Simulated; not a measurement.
Entries from a set of simulations; values are calculated unless marked as measured.

```
! title: SbP (model cell, started as rocksalt type): from the cell to its phonons
! method: DFT PBEsol, scalar-relativistic, plane waves, norm-conserving pseudopotentials
! program: unnamed code
! settings of one run: cutoff 1088.46 eV, 12×12×12 k-mesh, 4×4×4 q-mesh, Methfessel-Paxton occupations, smearing width 0.15 eV
! cost: 4 runs, 17 min in all on 4 threads of Arm Neoverse V2, shared host (the runs of this entry)
! notes: The structure was built from a prototype and need not be the compound’s stable phase. The program’s warnings: eigensolver not converged and vibrations at or below zero. With no gap, or one that is small against the smearing, the frequencies hang on the k mesh and the smearing, most of all near Kohn anomalies. Spin-orbit coupling is left out, which can matter for the heavy elements here. A phonon run warned that its eigensolver left some bands unconverged in a pass. The starting cell was built on a prototype and not taken from a measurement, so the phase need not exist. These are harmonic frequencies at zero temperature: [rest of the remark cut]
! space group after relaxation (within 0.01 Å): Fm-3m
! volume per atom: 21.5 Å³
! electronic character: no gap on this mesh
! highest optical mode at the zone centre (no LO-TO term): -172 cm⁻¹
! lowest optical zone-centre mode: -172 cm⁻¹
! lowest mode on the q mesh (acoustic modes at Γ apart): -172 cm⁻¹
! highest frequency on the path or at a solved wavevector: 278 cm⁻¹
! imaginary modes on the 4×4×4 q mesh: yes
CELL_PARAMETERS angstrom
0.00000 2.77849 2.77849
2.77849 0.00000 2.77849
2.77849 2.77849 0.00000
ATOMIC_POSITIONS crystal
Sb 0.00000 0.00000 0.00000
P 0.50000 0.50000 0.50000
```

[Logs are printed without paths, hosts, clocks, repeated set-up lines and the standing remarks that a program may print on its own settings, such as how far it seeks lower states.]

[Hosts, paths, dates, database ids (printed as entryN), source tags and the programs' standing remarks are cut or masked in the printed files.]
